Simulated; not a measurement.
```cif
data_osru
_symmetry_space_group_name_H-M 'P 1'
_symmetry_Int_Tables_number 1
_cell_length_a 2.6457
_cell_length_b 2.6457
_cell_length_c 28.1645
_cell_angle_alpha 90.000
_cell_angle_beta 90.000
_cell_angle_gamma 120.000
_cell_volume 170.73
loop_
_atom_site_label
_atom_site_type_symbol
_atom_site_fract_x
_atom_site_fract_y
_atom_site_fract_z
_atom_site_occupancy
Os1 Os 0.00000 0.00000 0.19796 1
Ru2 Ru 0.33333 0.66667 0.27008 1
_calc_subject 'Os-Ru stack of (111) layers: electron–phonon coupling and resistivity'
_calc_method 'DFT PBEsol, scalar-relativistic, plane waves, PAW'
_calc_program 'unnamed code'
_calc_settings_of_one_run 'cutoff 420 eV, 18×18×1 k-mesh, Methfessel-Paxton occupations, smearing width 0.2 eV, 24×24×1 scattering mesh, 6×6×1 q-mesh'
_calc_cost '7 runs, 17 min in all on 4 threads of Arm Neoverse V1, shared host (the runs of this entry)'
_calc_notes 'Values taken over the cell’s volume include its vacuum. The program’s warnings: eigensolver not converged. The resistivity is not converged: the component that moves most changes by 16 % between the two finest meshes at 300 K. No spin–orbit coupling, which matters for Os. The structure is a hand-built model. In the run quoted no mode is imaginary at the wavevectors of the 6×6×1 mesh; another run of the session found or stopped at an imaginary mode. A coarser run stopped at an imaginary mode, so the soft modes hang on the meshes. Only scattering by harmonic phonons counts; impurities, grain boundaries and thermal expansion are left out. The structure was built by hand as an ordered model, and its stability against other phases was not tested.'
_calc_run 'PBEsol, q 6×6×1, k 18×18×1, scattering 24×24×1'
_calc_coupling_constant_lambda '2.04'
_calc_log_mean_phonon_energy_omega_log '18.7 meV'
_calc_states_at_the_fermi_level '2.54 states/eV/spin/cell'
_calc_sheet_resistance_at_300_k '313 Ω per square'
_calc_change_between_its_two_finest_scattering_meshes 'λ 140 %, resistivity at 300 K 16 %'
_calc_time_of_that_run '14 min'
```

[Logs are printed without paths, hosts, clocks, repeated set-up lines and the standing remarks that a program may print on its own settings, such as how far it seeks lower states.]

[Hosts, paths, dates, database ids (printed as entryN), source tags and the programs' standing remarks are cut or masked in the printed files.]
